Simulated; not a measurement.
# Calculated records

## Al wire along [111], 13 atoms a period: bands along the axis

The cell holds 13 atoms: 13 Al. Its edges and angles: a = 12.513 Å, b = 11.748 Å, c = 6.586 Å, α = 90.0°, β = 90.0°, γ = 90.0°. Vacuum lies along a and b. The structure's axis is c.

| Item | Value |
| --- | --- |
| method | DFT PBE, plane waves, PAW; relaxation of a wire's period; PAW set soft_1 (and 1 further level or step) |
| program | unnamed code |
| settings of one run | cutoff 420 eV, 1×1×12 k-mesh, Fermi-Dirac occupations, smearing width 0.05 eV, PAW set soft 1 |
| cost | 2 runs, 51 s in all on 4 threads of Arm Neoverse V1, shared host (the runs of this entry) |
| notes | Values taken over the cell’s volume include its vacuum. |
| cell length, PBE | 6.586 Å |
| ballistic conductance by band crossings, a lower bound, PBE | 4 G₀ |

Under PBE the cell's length is 6.59 Å, and the bands cross the Fermi level 4 times between Γ and Z, which gives a perfect wire at least 4 G₀ (opposite crossings within one step of the path cancel in such a count).

[Hosts, paths, dates, database ids (printed as entryN), source tags and the programs' standing remarks are cut or masked in the printed files.]
